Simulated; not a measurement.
# Simulated STM of W2CS2 MXene, 2 layers, AB, part 3 of 4

Wanted: filled- and empty-state images of W2CS2 MXene, 2 layers, AB.

Plane-wave DFT, PBE-D4, built-in PAW (the session's first sound run).

So far. Step 2 (Relaxing the slab): The lattice constant a goes from 3.125 to 3.245 Å.

## 3. Images and spectra (continued)

Level of this step: plane-wave DFT, PBE-D4, built-in PAW; Tersoff-Hamann images.

States from -2.8 to 0 eV. Table of planar mean of the window's density by height over the top atom:

```
height over the top atom (Å)  planar mean of the window's density (e/Å³)
                        1.50                                     0.00588
                        1.75                                     0.00294
                        2.00                                     0.00147
                        2.25                                      7.3e-4
                        2.50                                      3.7e-4
                        2.75                                      1.9e-4
                        3.00                                      9.3e-5
                        3.25                                      4.7e-5
                        3.50                                      2.3e-5
                        3.75                                      1.2e-5
                        4.00                                      5.9e-6
                        4.25                                      3.0e-6
                        4.50                                      1.5e-6
                        4.75                                      7.5e-7
                        5.00                                      3.8e-7
                        5.25                                      1.9e-7
                        5.50                                      1.0e-7
                        5.75                                      5.1e-8
                        6.00                                      2.6e-8
                        6.25                                      1.4e-8
                        6.50                                      7.1e-9
                        6.75                                      3.7e-9
```

Projected DOS per atom over height of the atomic layer and energy from the Fermi level. Layers: S W C W S S W C W S from below.

Ten even steps from '_' (0.08 states/eV) to '@' (2.30 states/eV), each cell a mean:
```
__......____......__
__..__..____..__..__
__::__::____::__::__
..--__--....--__--..
..--__--....--__--..
::@@__@@::::@@__@@::
..##..##....##..##..
__==__==____==__==__
__::__::____::__::__
__::__::____::__::__
__..__..____..__..__
..::__::....::__::..
__..__..____..__..__
____________________
::..__..::::..__..::
::..____::::____..::
--..__..----..__..--
**--__::====::__--**
++--__==****==__--++
==::__::====::__::==
::::__..----..__::::
::::__..::::..__::::
```
Columns: height of the atomic layer (Å) from 8.5 to 22.7 (not evenly spaced); rows upwards: energy from the Fermi level (eV) from -4.97 to 3.92.

Band density in the ca plane at fractional y = 0.667, with atoms of S and W and C within 0.2 Å of it.

Values in units of 1e-2 Å⁻³, 5 rows by 16 columns, each cell a mean:
```
0.0 0.0 0.0 0.0 0.0 0.0 0.3 0.7 4.5 3.9 2.0 1.4 2.5 1.6 0.2 1.6
0.0 0.0 0.0 0.0 0.0 0.1 0.8 2.4 2.9 3.7 3.2 3.8 2.1 1.1 0.2 1.1
0.0 0.0 0.0 0.0 0.0 0.1 2.0 5.1 1.4 1.9 7.0 8.9 1.8 0.3 0.1 0.4
0.0 0.0 0.0 0.0 0.0 0.1 2.1 3.2 1.0 1.6 8.1 9.6 2.1 0.1 0.1 0.3
0.0 0.0 0.0 0.0 0.0 0.1 1.3 4.2 2.0 3.0 4.8 6.2 1.7 0.7 0.2 0.8
```
Columns run along c (16.0 Å, from fractional 0.04 to 0.56 of the cell), rows up along a (3.2 Å). Atoms in or near the plane, at fractional coordinates: S at (0.27, 0.33), W at (0.39, 0.33).

Band density in the ca plane at fractional y = 0.667, with atoms of S and W and C within 0.2 Å of it.

Ten even steps from '0' (0.00 Å⁻³) to '9' (0.17 Å⁻³), each cell a mean:
```
00000000000000000000001354212211112221000012
00000000000000000000001364111111112221000012
00000000000000000012221233222343112210000001
00000000000000000124542111223697321000000000
00000000000000000144242000138877841000000000
00000000000000000243132000148867941000000000
00000000000000000135552111224697421000000000
00000000000000000012321123222454111110000001
```
Columns run along c (16.0 Å, from fractional 0.04 to 0.56 of the cell), rows up along a (3.2 Å). Atoms in or near the plane, at fractional coordinates: S at (0.27, 0.33), W at (0.39, 0.33).

Band density in the ca plane at fractional y = 0.667, with atoms of S and W and C within 0.2 Å of it.

Ten even steps from '0' (0.00 Å⁻³) to '9' (0.22 Å⁻³), each cell a mean:
```
22212344310000234432364334532454310000000000
22111344310000235532365345632454310000000000
23432232210000123322332223432232210000000000
46974321000000011111223442211111000000000000
88778410000000000000113762100000000000000000
88779410000000000000013762100000000000000000
47974311000000000001123542211000000000000000
24542222100000122222332222332222110000000000
```
Columns run along c (16.0 Å, from fractional 0.37 to 0.88 of the cell), rows up along a (3.2 Å). Atoms in or near the plane, at fractional coordinates: W at (0.39, 0.33), C at (0.64, 0.33).

By hand: a state at energy E under a flat barrier decays with κ = 0.512 √(barrier in eV) Å⁻¹. For the window at +1.2 V the mean barrier is 5.06 − (+0.60) = 4.46 eV, so κ = 1.08 Å⁻¹ for states at the zone centre; the fit gives 1.21 Å⁻¹. It is larger, as for states with momentum along the surface, which decay faster.

Over the biases and setpoints the corrugation runs from 0.0070 to 0.31 Å.

## 4. Another functional: hamiltonian.xc = "lda"

This step: plane-wave DFT, LDA, built-in PAW; Tersoff-Hamann images, but for the change named below.

The geometry is kept and the functional is LDA; other changes against the main runs: but for the change named below files and no dispersion term, which doesn't act on the electrons.

input.yaml reads:

```yaml
crystal:
  lattice:
    - [3.2447566951, 0.0, 0.0]
    - [-1.6223783475, 2.810041727, 0.0]
    - [0.0, 0.0, 31.1544986519]
  atoms:
    - { symbol: S, position: [0.3333333333, 0.6666666667, 0.2728337918] }
    - { symbol: W, position: [0.6666666667, 0.3333333333, 0.3248145608] }
    - { symbol: C, position: [0.0, 0.0, 0.3589607171] }
    - { symbol: W, position: [0.3333333333, 0.6666666667, 0.3931296907] }
    - { symbol: S, position: [0.6666666667, 0.3333333333, 0.4450537736] }
    - { symbol: S, position: [0.6666666667, 0.3333333333, 0.5549462264] }
    - { symbol: W, position: [0.0, 0.0, 0.6068703093] }
    - { symbol: C, position: [0.3333333333, 0.6666666667, 0.6410392829] }
    - { symbol: W, position: [0.6666666667, 0.3333333333, 0.6751854392] }
    - { symbol: S, position: [0.0, 0.0, 0.7271662082] }
kpoints:
  mp_grid: { grid: [24, 24, 1] }
hamiltonian:
  xc: lda
scf:
  occupations: { method: fermi_dirac, width: 0.05 }
  convergence: { dr2_threshold: 1.0e-09 }
  n_extra_bands: 18
efield:
  axis: 3
  dipole_correction: true
  ramp_position: 0.97
  ramp_width: 0.06
output:
  band_densities: [{ e_range: [-2.0, 0] }, { e_range: [0, 2.0] }]
  write_potential: true
  write_density: true
  volumetric_format: npy
```

Run with:

```bash
$ dft run input.yaml --threads 4 --pin off --max-ram 6144MiB --backend cpu --events-out ev --progress --plain --runs-dir out
```

Numbers of over 12 decimals in the logs are rounded to 6 here.

Log:

```text
[...]
Crystal: 10 atoms, lattice volume = 284.064 Å³
Basis set: ecut = 420 eV, 5697 PW (Γ)
Bands: 62, of which v1, the nominal top of the filled ones, is band 44 counted from 1 (43 counted from 0)
Symmetry: 6 space group operations
k-points: 61 of 576 (time reversal used)
[...]
SCF iter   1: F=—  HF=-44487.021243 eV  |F-HF|=—  |Δ(HF+E_count)|=         —  Δρ=6.01e-3  dr2=9.12e-2  ethr=1.77e-3  p=0.000 e·Å  D=7.08e-14 V/Å  ΔV_dip=-0.00 eV  dr2_dipole=1.35e-6  V_vac-E_F(+/−)=5.58/5.58 eV  ⟨swp⟩=8.3  Hψ=20091  notcnv=0  defer=185
[...]
SCF iter   8: F=-44487.005269 eV  HF=-44487.005269 eV  |F-HF|=1.09e-9  |Δ(HF+E_count)|=   2.05e-8  Δρ=4.91e-7  dr2=6.70e-10  ethr=1.14e-12  p=0.000 e·Å  D=1.71e-8 V/Å  ΔV_dip=-0.00 eV  dr2_dipole=2.90e-14  V_vac-E_F(+/−)=5.32/5.32 eV  ⟨swp⟩=13.0  Hψ=19284  notcnv=0
SCF 1 converged in 8 iterations: F = -44487.005269 eV  dr2 = 6.70e-10
[...]
SCF converged after 8 iterations
Free energy (F): -44487.005269 eV
[...]
Internal energy: -44486.977392 eV  (E = F + TS)
E sigma→0 (E₀):  -44486.991330 eV
Entropy (-TS):   -0.027877 eV (-2.788 meV/atom)
Fermi energy:    4.976673 eV
Dipole field:    D = 0.000000 V/Å  (p = 0.000000 e·Å, saw-weighted, corrected)
Work function:   Φ+ = 5.3179 eV   Φ− = 5.3179 eV
[...]
--- Band table (eV; the first three rows and the last of 61) ---
  k-point 0: bands = [... 40 lower, 3.8645, 4.0379, 4.3860, 4.3860, 4.4219, 4.4219, 5.7163, 5.7163, ... 14 higher]
  k-point 1: bands = [... 40 lower, 3.7281, 3.8666, 4.4038, 4.4392, 4.4590, 4.5353, 5.7217, 5.7256, ... 14 higher]
  k-point 2: bands = [... 40 lower, 3.4399, 3.5568, 4.4242, 4.4582, 4.5839, 4.6977, 5.7389, 5.7532, ... 14 higher]
  k-point 60: bands = [... 40 lower, 4.1341, 4.2507, 4.2507, 4.3675, 4.4967, 4.4967, 6.5617, 6.6456, ... 14 higher]
--- Band densities, each state counted as filled ---
  window                                       electrons  max residual (eV)  cut levels
  e_range: [-2, 0]                              6.562500             7.4e-6           0
  e_range: [0, 2]                              14.027778             3.4e-4           0
```

Run time: 41 s. Hardware: 4 threads of Arm Neoverse V1, shared host; peak memory 1.4 GiB; 2.7 min of CPU time.

Numbers from this step:

```
energy at zero smearing   : -44486.9913 eV
work function, upper face : 5.318 eV
dipole along the normal   : 3.29e-7 e·Å
decay constant at -2 V    : 1.375 Å⁻¹
decay constant at +2 V    : 1.142 Å⁻¹
```

Tip height over the top atom over a1 and a2. Constant current at the density 4.914e-05 e/Å^3, sample bias -2 V.

Ten even steps from '_' (2.82 Å) to '@' (3.13 Å):
```
@@@@@@@@%%####**++====----====++**####%%@@@@@@@@
@@@@@@%%%%##**++++==========++++**##%%%%@@@@@@@@
@@@@%%%%##****++++========++++****##%%%%@@@@@@@@
%%%%%%####**++++==========++++**####%%%%%%%%@@%%
%%####****++++============++++****####%%%%%%%%%%
####****++++==============++++****##############
****++++++================++++++********####****
++++++++==================++++++++++**********++
================================++++++++++++++++
================================================
----====================------------------------
----==================------::::::::::::::::::--
--====++++++++++++====----::::............::::--
====++++++++++++++====--::::....______....::::--
==++++********++++====--::....________....::--==
++******##******++++==--::..__________..::--==++
**############**++++==--::..________..::--==++++
####%%%%%%####****++==--::..______..::--==++****
%%%%%%%%%%%%##****++==--::........::--==++****##
%%@@@@@@%%%%####**++==--::......::--==++**####%%
@@@@@@@@%%%%####**++==--::::::::--==++**####%%%%
@@@@@@@@@@%%##****++==--::::::--==++****##%%@@@@
@@@@@@@@%%%%##**++++==--------==++++**##%%%%@@@@
@@@@@@@@%%%%##**++====------====++**##%%%%@@@@@@
```
Columns: a1 from 0 to 0.958; rows upwards: a2 from 0 to 0.958.

Tip height over the top atom over a1 and a2. Constant current at the density 2.447e-04 e/Å^3, sample bias +2 V.

Values in Å, 12 rows by 16 columns, each cell a mean:
```
3.034 3.031 3.024 3.017 3.007 3.000 2.992 2.989 2.990 2.994 3.002 3.010 3.020 3.027 3.032 3.035
3.027 3.023 3.016 3.009 3.001 2.995 2.991 2.990 2.994 2.998 3.006 3.013 3.021 3.025 3.029 3.029
3.016 3.012 3.006 3.000 2.995 2.991 2.990 2.991 2.995 3.000 3.006 3.011 3.016 3.019 3.020 3.019
3.003 3.000 2.996 2.993 2.990 2.989 2.989 2.991 2.994 2.997 3.001 3.004 3.006 3.007 3.006 3.006
2.992 2.992 2.991 2.990 2.989 2.989 2.990 2.990 2.991 2.992 2.992 2.993 2.993 2.993 2.993 2.993
2.987 2.989 2.991 2.992 2.993 2.992 2.991 2.989 2.986 2.984 2.982 2.981 2.980 2.981 2.982 2.984
2.990 2.994 2.997 2.999 2.999 2.996 2.992 2.988 2.982 2.977 2.973 2.971 2.972 2.974 2.979 2.984
2.999 3.004 3.007 3.008 3.005 3.001 2.993 2.986 2.978 2.972 2.967 2.967 2.970 2.975 2.984 2.991
3.011 3.016 3.017 3.016 3.011 3.004 2.994 2.985 2.976 2.971 2.968 2.970 2.977 2.985 2.995 3.003
3.023 3.026 3.025 3.022 3.014 3.006 2.994 2.985 2.977 2.973 2.974 2.979 2.989 2.997 3.009 3.017
3.032 3.033 3.029 3.024 3.015 3.005 2.994 2.986 2.981 2.980 2.984 2.991 3.002 3.011 3.022 3.028
3.036 3.034 3.029 3.023 3.012 3.003 2.993 2.988 2.985 2.987 2.994 3.002 3.013 3.021 3.030 3.034
```
Columns: a1 from 0 to 0.958; rows upwards: a2 from 0 to 0.958.

The work function comes to 5.32 eV, +0.26 eV from the first level.

## 5. Another functional: hamiltonian.xc = "rpbe"

This step: plane-wave DFT, RPBE, built-in PAW; Tersoff-Hamann images, but for the change named below.

The geometry is kept and the functional is RPBE; other changes against the main runs: but for the change named below files and no dispersion term, which doesn't act on the electrons.

input.yaml, as its differences from that of step 4:

```diff
@@ -19,3 +19,3 @@
 hamiltonian:
-  xc: lda
+  xc: rpbe
 scf:
```

Log:

```text
[...]
Crystal: 10 atoms, lattice volume = 284.064 Å³
Basis set: ecut = 420 eV, 5697 PW (Γ)
Bands: 62, of which v1, the nominal top of the filled ones, is band 44 counted from 1 (43 counted from 0)
Symmetry: 6 space group operations
k-points: 61 of 576 (time reversal used)
[...]
SCF iter   1: F=—  HF=-45719.444589 eV  |F-HF|=—  |Δ(HF+E_count)|=         —  Δρ=5.43e-3  dr2=1.90e-1  ethr=1.77e-3  p=0.000 e·Å  D=7.08e-14 V/Å  ΔV_dip=-0.00 eV  dr2_dipole=6.76e-7  V_vac-E_F(+/−)=5.10/5.10 eV  ⟨swp⟩=7.9  Hψ=19616  notcnv=0  defer=178
[...]
SCF iter   9: F=-45719.437736 eV  HF=-45719.437736 eV  |F-HF|=1.60e-10  |Δ(HF+E_count)|=   3.14e-9  Δρ=1.66e-7  dr2=2.36e-10  ethr=1.14e-12  p=0.000 e·Å  D=8.75e-8 V/Å  ΔV_dip=-0.00 eV  dr2_dipole=7.02e-14  V_vac-E_F(+/−)=4.96/4.96 eV  ⟨swp⟩=14.8  Hψ=16637  notcnv=0
SCF 1 converged in 9 iterations: F = -45719.437736 eV  dr2 = 2.36e-10
[...]
SCF converged after 9 iterations
Free energy (F): -45719.437736 eV
[...]
Internal energy: -45719.410919 eV  (E = F + TS)
E sigma→0 (E₀):  -45719.424327 eV
Entropy (-TS):   -0.026817 eV (-2.682 meV/atom)
Fermi energy:    5.364426 eV
Dipole field:    D = -0.000000 V/Å  (p = -0.000000 e·Å, saw-weighted, corrected)
Work function:   Φ+ = 4.9595 eV   Φ− = 4.9595 eV
[...]
--- Band table (eV; the first three rows and the last of 61) ---
  k-point 0: bands = [... 40 lower, 4.2609, 4.4145, 4.6775, 4.6775, 4.7125, 4.7125, 6.1208, 6.1208, ... 14 higher]
  k-point 1: bands = [... 40 lower, 4.1004, 4.2158, 4.6987, 4.7333, 4.7787, 4.8556, 6.1261, 6.1300, ... 14 higher]
  k-point 2: bands = [... 40 lower, 3.7927, 3.8889, 4.7289, 4.7620, 4.9331, 5.0402, 6.1428, 6.1571, ... 14 higher]
  k-point 60: bands = [... 40 lower, 4.5191, 4.6278, 4.6278, 4.7397, 4.8838, 4.8838, 6.9711, 7.0468, ... 14 higher]
--- Band densities, each state counted as filled ---
  window                                       electrons  max residual (eV)  cut levels
  e_range: [-2, 0]                              6.166667             6.5e-6           0
  e_range: [0, 2]                              14.027778             4.9e-4           0
```

Wall time 41 s (4 threads); peak memory 1.4 GiB; 2.7 min of CPU time.

This step gave:

| Item | Value |
| --- | --- |
| energy at zero smearing | -45719.4243 eV |
| work function, upper face | 4.960 eV |
| dipole along the normal | -3.32e-7 e·Å |
| decay constant at -2 V | 1.315 Å⁻¹ |
| decay constant at +2 V | 1.082 Å⁻¹ |

Tip height over the top atom over a1 and a2. Constant current at the density 5.257e-05 e/Å^3, sample bias -2 V.

Ten even steps from '_' (2.83 Å) to '@' (3.13 Å):
```
@@@@@@@@%%####**++====----====++**####%%@@@@@@@@
@@@@@@%%%%##**++++==========++++**##%%%%@@@@@@@@
@@@@%%%%##****++============++****##%%%%@@@@@@@@
%%%%%%##****++++==========++++****##%%%%%%@@@@@@
%%####****++++============++++****####%%%%%%%%%%
####****++++==============++++****##############
****++++++================++++++********####****
++++++======================++++++++**********++
================================++++++++++++++++
================================================
----====================------------------------
----==================------::::::::::::::::::--
--======++++++++======----::::............::::--
====++++++++++++++====--::::....______....::::--
==++++********++++====--::....________....::--==
++**************++++==--::..__________..::--==++
**############**++++==--::..________..::--==++++
####%%%%%%####****++==--::..______..::--==++****
%%%%%%%%%%%%##****++==--::........::--==++****##
%%@@@@@@%%%%####**++==--::......::--==++**####%%
@@@@@@@@@@%%####**++==--::::::::--==++**####%%@@
@@@@@@@@@@%%##****++==--::::::--==++****##%%@@@@
@@@@@@@@@@%%##**++++==--------==++++**##%%@@@@@@
@@@@@@@@%%%%##**++====------====++**##%%%%@@@@@@
```
Columns: a1 from 0 to 0.958; rows upwards: a2 from 0 to 0.958.

Tip height over the top atom over a1 and a2. Constant current at the density 2.907e-04 e/Å^3, sample bias +2 V.

Ten even steps from '_' (2.959 Å) to '@' (3.044 Å):
```
@@@@@@%%%%##**++==----::::----==++**##%%%%@@@@@@
@@@@@@%%##**++++==----::----==++++**##%%@@@@@@@@
@@%%%%####**++==----::::----==++**####%%%%@@@@@@
%%%%####**++==------::------==++**####%%%%%%%%%%
####****++====----::::----====++****####%%%%%%%%
****++++====----::::::----====++++****##########
++++++==------::::::::------==++++++************
======------::::::::::------======++++++++++++++
----------::::::::::::----------================
------::::::::::::::::::------------------------
::::::::------------::::::::::::::::::::::::::::
::::------------------::::::::..............::::
::--------====--------::::........____........::
----==============----::::....__________....::::
--==++++++++++++==----::....____________....::--
==++++******++++====--::....__________....::--==
++****####****++++==--::..____________..::--==++
**##########****++==--::..__________..::--==++**
##%%%%%%%%####**++==--::....____....::--==++**##
%%%%@@%%%%%%##**++==--::..........::--==++**##%%
@@@@@@@@%%%%##**++==--::........::--==++**##%%%%
@@@@@@@@%%%%##**++==--::::..::::--==++**##%%%%@@
@@@@@@@@%%%%##**++==--::::::::--==++**##%%%%@@@@
@@@@@@@@%%##**++==----::::::----==++**##%%@@@@@@
```
Columns: a1 from 0 to 0.958; rows upwards: a2 from 0 to 0.958.

The work function comes to 4.96 eV, -0.10 eV from the first level.

[end of part 3 of 4]

[Logs are printed without paths, hosts, clocks, repeated set-up lines and the standing remarks that a program may print on its own settings, such as how far it seeks lower states.]

[Hosts, paths, dates, database ids (printed as entryN), source tags and the programs' standing remarks are cut or masked in the printed files.]
